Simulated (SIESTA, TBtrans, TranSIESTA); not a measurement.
# pyrazine between two C chains: electron transport, part 5 of 5

How does pyrazine between two C chains carry current as the voltage rises? The current runs along the third cell vector; the first and last atoms are layers of the leads.

SIESTA 5.4.2, TranSIESTA 5.4.2 and TBtrans 5.4.2; LDA, numerical atomic orbitals (DZP), PseudoDojo norm-conserving files converted to PSML; Green functions with half-infinite leads (the session's first sound run).

So far, transmission at the Fermi level: step 4 (T(E) at 0 V) 0.738; step 6 (bias 0.2 V) 0.737; step 8 (bias 0.4 V) 0.734; step 10 (bias 0.6 V) 0.729; step 12 (bias 0.8 V) 0.723.

### Step 14. Comparing the runs

The runs compared:

| bias (V) | excess charge of the open region (e) |
| --- | --- |
| 0.2 | -0.11 |
| 0.4 | -0.11 |
| 0.6 | -0.111 |
| 0.8 | -0.112 |
| 1 | -0.113 |

The runs together. Potential energy less that at 0 V against z:

| z (Å) | 0.2 (eV) | 0.4 (eV) | 0.6 (eV) | 0.8 (eV) | 1 (eV) |
| --- | --- | --- | --- | --- | --- |
| 0 | 0.1000 | 0.200 | 0.300 | 0.400 | 0.500 |
| 1 | 0.0954 | 0.191 | 0.286 | 0.382 | 0.477 |
| 2 | 0.0909 | 0.182 | 0.272 | 0.363 | 0.454 |
| 3 | 0.0866 | 0.173 | 0.259 | 0.346 | 0.432 |
| 4 | 0.0828 | 0.165 | 0.248 | 0.330 | 0.412 |
| 5 | 0.0801 | 0.160 | 0.239 | 0.319 | 0.398 |
| 6 | 0.0797 | 0.159 | 0.237 | 0.317 | 0.395 |
| 7 | 0.0815 | 0.162 | 0.242 | 0.324 | 0.403 |
| 8 | 0.0677 | 0.134 | 0.199 | 0.265 | 0.329 |
| 9 | 0.0552 | 0.109 | 0.162 | 0.215 | 0.266 |
| 10 | 0.0376 | 0.0736 | 0.108 | 0.142 | 0.174 |
| 11 | 0.0129 | 0.0233 | 0.0307 | 0.0365 | 0.0391 |
| 12 | -7.6e-4 | -0.00468 | -0.0120 | -0.0220 | -0.0354 |
| 13 | -0.00373 | -0.0107 | -0.0209 | -0.0338 | -0.0500 |
| 14 | -0.0184 | -0.0394 | -0.0629 | -0.0888 | -0.117 |
| 15 | -0.0432 | -0.0878 | -0.134 | -0.181 | -0.230 |
| 16 | -0.0572 | -0.115 | -0.174 | -0.234 | -0.295 |
| 17 | -0.0721 | -0.145 | -0.218 | -0.293 | -0.368 |
| 18 | -0.0819 | -0.164 | -0.246 | -0.329 | -0.412 |
| 19 | -0.0802 | -0.161 | -0.241 | -0.322 | -0.404 |
| 20 | -0.0811 | -0.163 | -0.244 | -0.326 | -0.408 |
| 21 | -0.0841 | -0.168 | -0.252 | -0.337 | -0.422 |
| 22 | -0.0879 | -0.176 | -0.264 | -0.352 | -0.440 |
| 23 | -0.0923 | -0.185 | -0.277 | -0.369 | -0.462 |
| 24 | -0.0968 | -0.194 | -0.290 | -0.387 | -0.484 |

### Step 15. Transmission and current under bias, bias 1 V

This step: LDA, numerical atomic orbitals (DZP), PseudoDojo norm-conserving files converted to PSML; open system by non-equilibrium Green functions (TBtrans 5.4.2).

TBT.fdf reads:

```
TS.Voltage 1.0 eV
%block TBT.k
  1 0 0 0.0
  0 1 0 0.0
  0 0 1 0.0
%endblock TBT.k
%block TBT.Contour.line
  from -2.0125 eV to 2.0125 eV
  delta 0.025 eV
  method mid-rule
%endblock TBT.Contour.line
TBT.T.Bulk true
TBT.DOS.Gf true
TBT.T.Eig 3
TBT.Elecs.Eta 0.0001 eV
TBT.DOS.A true
TBT.Current.Orb true
%include DEV.fdf
```

Run with:

```bash
$ OMP_NUM_THREADS=1 mpirun -n 4 tbtrans TBT.fdf > main.tbt1.out
```

Output:

```text
[set-up: chosen lines alone; mixer, timer, moment and ruler lines and repeats of a warning are left out throughout]
                           *  WELCOME TO TBtrans  *
reinit: Reading from file TBT.fdf
reinit: System Label: DEV
tbt: Number of transport k-points = 1
tbt: Electronic temperature (reference)             =  300.0000 K
tbt: Voltage                                        =    1.0000 Volts
tbt:           >> Electrodes <<
tbt: >> Left
tbt:   Chemical shift                               =    0.500000 eV
tbt:   Electronic temperature                       =  300.000000 K
[...]
tbt:   Electronic temperature                       =  300.000000 K
tbt:   Electrode self-energy imaginary Eta          =  0.1000E-03 eV
ts:              >> TBtrans contour <<
 Left principal cell is perfect!
 Right principal cell is perfect!
Region (14): [A]-device
  [ 7 -- 20 ]
  [ 1 -- 6 ]
  [ 7 -- 13 ]
  [ 21 -- 26 ]
  [ 14 -- 20 ]
Region (2): [TRI] device region
tbt: [memory] sum of electrode and sparse: 1.974 MB
tbt: Estimated file size of DEV.TBT.nc: 13.012 MB
[...]
Currents (ensure entire Fermi function window):
Left -> Right, V [V] / I [A]:  1.00000     V / 0.278423E-04 A
Left -> Right, V [V] / P [W]:  1.00000     V / -.152881E-04 W
```

The job ended after 2.8 s (4 MPI ranks of Arm Neoverse V2, shared host; peak memory 0.21 GiB).

One spin; bias 1 V. The transmission by energy, zero at the mean Fermi level:

| energy (eV) | transmission |
| --- | --- |
| -2.000 | 0.629 |
| -1.900 | 0.673 |
| -1.800 | 0.718 |
| -1.700 | 0.764 |
| -1.600 | 0.810 |
| -1.500 | 0.855 |
| -1.400 | 0.897 |
| -1.300 | 0.934 |
| -1.200 | 0.965 |
| -1.100 | 0.989 |
| -1.000 | 1.00 |
| -0.925 | 1.01 |
| -0.900 | 1.01 |
| -0.800 | 0.999 |
| -0.700 | 0.983 |
| -0.600 | 0.958 |
| -0.500 | 0.925 |
| -0.400 | 0.887 |
| -0.300 | 0.846 |
| -0.200 | 0.802 |
| -0.100 | 0.758 |
| 0.000 | 0.714 |
| 0.100 | 0.672 |
| 0.200 | 0.631 |
| 0.300 | 0.593 |
| 0.400 | 0.557 |
| 0.500 | 0.524 |
| 0.600 | 0.494 |
| 0.700 | 0.466 |
| 0.800 | 0.440 |
| 0.900 | 0.417 |
| 1.000 | 0.396 |
| 1.100 | 0.376 |
| 1.200 | 0.359 |
| 1.300 | 0.344 |
| 1.400 | 0.330 |
| 1.500 | 0.317 |
| 1.600 | 0.306 |
| 1.700 | 0.297 |
| 1.800 | 0.289 |
| 1.900 | 0.282 |
| 2.000 | 0.276 |

The current is 55.7 μA for both spins, so I/V is 0.719 G0. TBtrans prints one spin, half of that.

### Step 16. The series together

The series side by side:

| bias (V) | current (A, both spins) |
| --- | --- |
| 0.2 | 1.14e-5 |
| 0.4 | 2.28e-5 |
| 0.6 | 3.40e-5 |
| 0.8 | 4.50e-5 |
| 1 | 5.57e-5 |

The runs together. Table of transmission by energy, zero at the mean Fermi level:

| energy (eV) | 0.2 | 0.4 | 0.6 | 0.8 | 1 |
| --- | --- | --- | --- | --- | --- |
| -2.000 | 0.618 | 0.619 | 0.622 | 0.625 | 0.629 |
| -1.800 | 0.704 | 0.706 | 0.709 | 0.713 | 0.718 |
| -1.600 | 0.795 | 0.797 | 0.800 | 0.804 | 0.810 |
| -1.400 | 0.883 | 0.884 | 0.887 | 0.892 | 0.897 |
| -1.200 | 0.955 | 0.956 | 0.958 | 0.962 | 0.965 |
| -1.000 | 0.998 | 0.999 | 1.000 | 1.00 | 1.00 |
| -0.900 | 1.01 | 1.01 | 1.01 | 1.01 | 1.01 |
| -0.875 | 1.01 | 1.01 | 1.01 | 1.01 | 1.01 |
| -0.800 | 1.00 | 1.00 | 1.00 | 1.00 | 0.999 |
| -0.600 | 0.970 | 0.969 | 0.966 | 0.962 | 0.958 |
| -0.400 | 0.906 | 0.904 | 0.900 | 0.895 | 0.887 |
| -0.200 | 0.824 | 0.822 | 0.817 | 0.811 | 0.802 |
| 0.000 | 0.737 | 0.734 | 0.729 | 0.723 | 0.714 |
| 0.200 | 0.652 | 0.649 | 0.645 | 0.639 | 0.631 |
| 0.400 | 0.576 | 0.573 | 0.569 | 0.564 | 0.557 |
| 0.600 | 0.509 | 0.507 | 0.504 | 0.499 | 0.494 |
| 0.800 | 0.453 | 0.451 | 0.448 | 0.445 | 0.440 |
| 1.000 | 0.406 | 0.404 | 0.402 | 0.399 | 0.396 |
| 1.200 | 0.367 | 0.366 | 0.364 | 0.362 | 0.359 |
| 1.400 | 0.336 | 0.335 | 0.334 | 0.332 | 0.330 |
| 1.600 | 0.311 | 0.310 | 0.309 | 0.308 | 0.306 |
| 1.800 | 0.291 | 0.291 | 0.290 | 0.290 | 0.289 |
| 2.000 | 0.277 | 0.277 | 0.277 | 0.276 | 0.276 |

### Step 17. Current against voltage

This step: LDA, numerical atomic orbitals (DZP), PseudoDojo norm-conserving files converted to PSML; open system by non-equilibrium Green functions (SIESTA post-processed).

The currents of all voltages are gathered, beside the estimate that a fixed zero-bias T(E) would give.

Table of current through one cell, both spins by bias:

| bias (V) | self-consistent (μA) | from the zero-bias transmission (μA) |
| --- | --- | --- |
| 0.000 | 0 | 0 |
| 0.200 | 11.4 | 11.4 |
| 0.400 | 22.8 | 22.9 |
| 0.600 | 34.0 | 34.3 |
| 0.800 | 45.0 | 45.8 |
| 1.000 | 55.7 | 57.3 |

### Step 18. The electrode run with other settings

This step: LDA, numerical atomic orbitals (DZP), PseudoDojo norm-conserving files converted to PSML; periodic bulk run (SIESTA 5.4.2).

System of this step: principal layer of the lead. The cell holds 6 atoms: 6 C. Its edges and angles: a = 10.631 Å, b = 9.000 Å, c = 7.680 Å, α = 90.0°, β = 90.0°, γ = 90.0°. Vacuum lies along a and b. The structure's axis is c.

ELEC.fdf reads:

```
SystemLabel ELEC
NumberOfAtoms 6
NumberOfSpecies 3
%block ChemicalSpeciesLabel
  1 6 C
  2 7 N
  3 1 H
%endblock ChemicalSpeciesLabel
LatticeConstant 1.0 Ang
%block LatticeVectors
  10.631471 0.000000 0.000000
  0.000000 9.000000 0.000000
  0.000000 0.000000 7.680000
%endblock LatticeVectors
AtomicCoordinatesFormat Ang
%block AtomicCoordinatesAndAtomicSpecies
  5.315735 4.500000 0.640000 1
  5.315735 4.500000 1.920000 1
  5.315735 4.500000 3.200000 1
  5.315735 4.500000 4.480000 1
  5.315735 4.500000 5.760000 1
  5.315735 4.500000 7.040000 1
%endblock AtomicCoordinatesAndAtomicSpecies
XC.Functional LDA
XC.Authors PW92
PAO.BasisSize DZP
PAO.EnergyShift 0.01 Ry
PAO.SplitNorm 0.15
Mesh.Cutoff 300 Ry
ElectronicTemperature 300 K
Spin non-polarized
MaxSCFIterations 6
SCF.MustConverge true
SCF.DM.Tolerance 0.0001
SCF.H.Tolerance 0.001 eV
SCF.Mixer.Method Pulay
SCF.Mixer.Weight 0.1
SCF.Mixer.History 10
WriteMullikenPop 1
%block kgrid.MonkhorstPack
  1 0 0 0.0
  0 1 0 0.0
  0 0 40 0.0
%endblock kgrid.MonkhorstPack
Diag.ParallelOverK true
TS.HS.Save true
TS.DE.Save true
```

Run with:

```bash
$ OMP_NUM_THREADS=1 mpirun -n 4 siesta ELEC.fdf > main.v0.lead.out
```

Output:

```text
[set-up: chosen lines alone; mixer, timer, moment and ruler lines and repeats of a warning are left out throughout]
                           *  WELCOME TO SIESTA  *
reinit: Reading from file ELEC.fdf
reinit: System Label: ELEC
%block PAO.Basis                 # Define Basis set
# WARNING: This information might be incomplete!
C                     2                    # Species label, number of l-shells
 n=2   0   2                         # n, l, Nzeta
   4.511      3.076
   1.000      1.000
 n=2   1   2 P   1                   # n, l, Nzeta, Polarization, NzetaPol
   5.414      3.684
   1.000      1.000
N                     2                    # Species label, number of l-shells
 n=2   0   2                         # n, l, Nzeta
   3.968      2.641
[... further lines left out ...]
   scf:    2     -973.785344     -973.606756     -973.610442  0.011615 -6.345386  3.473554
   scf:    3     -974.410320     -974.094108     -974.097790  0.072103 -4.968667  0.098601
   scf:    4     -973.988220     -974.049424     -974.053108  0.024636 -5.510912  1.070536
   scf:    5     -974.123720     -974.094834     -974.098516  0.023734 -5.045825  0.005129
   scf:    6     -974.094836     -974.094835     -974.098518  0.000160 -5.047823  0.000578
mix: Pulay -- inversion failed, > SVD [rank/size] 3 / 5
SCF_NOT_CONV: SCF did not converge in maximum number of steps (required).
[...]
Stopping Program from Node:    0
```

It took 1.9 s on 4 MPI ranks; peak memory 0.21 GiB.

The run stopped without converging, so none of its numbers is a property of the system.

The fault put into the input: too few SCF iterations (maxiter = 6).

The cap ended the cycle before it had settled; a higher cap mends it.

### Step 19. Results

```
conductance, first run    : 0.738 G₀
current at 1 V, first run : 55.7 μA
```

The junction conducts 0.738 G0 at zero bias and carries 55.7 μA at 1 V. The junction passes 37 % of what the lead's channels allow. At 1 V the self-consistent current is 0.97 times what the zero-bias transmission gives. The geometry stands as built, unrelaxed; at zero bias the first case bears forces up to 5.3 eV/Å on atoms away from the electrode layers. The open region's charge is off by over 0.1 electron in 6 of the runs shown, so levels there can be shifted. Semilocal functionals misplace molecular levels, as a rule towards the Fermi level. The leads are evenly spaced chains of single atoms, an idealisation: real ones can dimerise or buckle, and some carry moments.

[Logs are printed without paths, hosts, clocks, repeated set-up lines and the standing remarks that a program may print on its own settings, such as how far it seeks lower states.]

[Hosts, paths, dates, database ids (printed as entryN), source tags and the programs' standing remarks are cut or masked in the printed files.]

[The hand estimate by Mott's formula is printed only where it lies within 25 % of the full integral.]
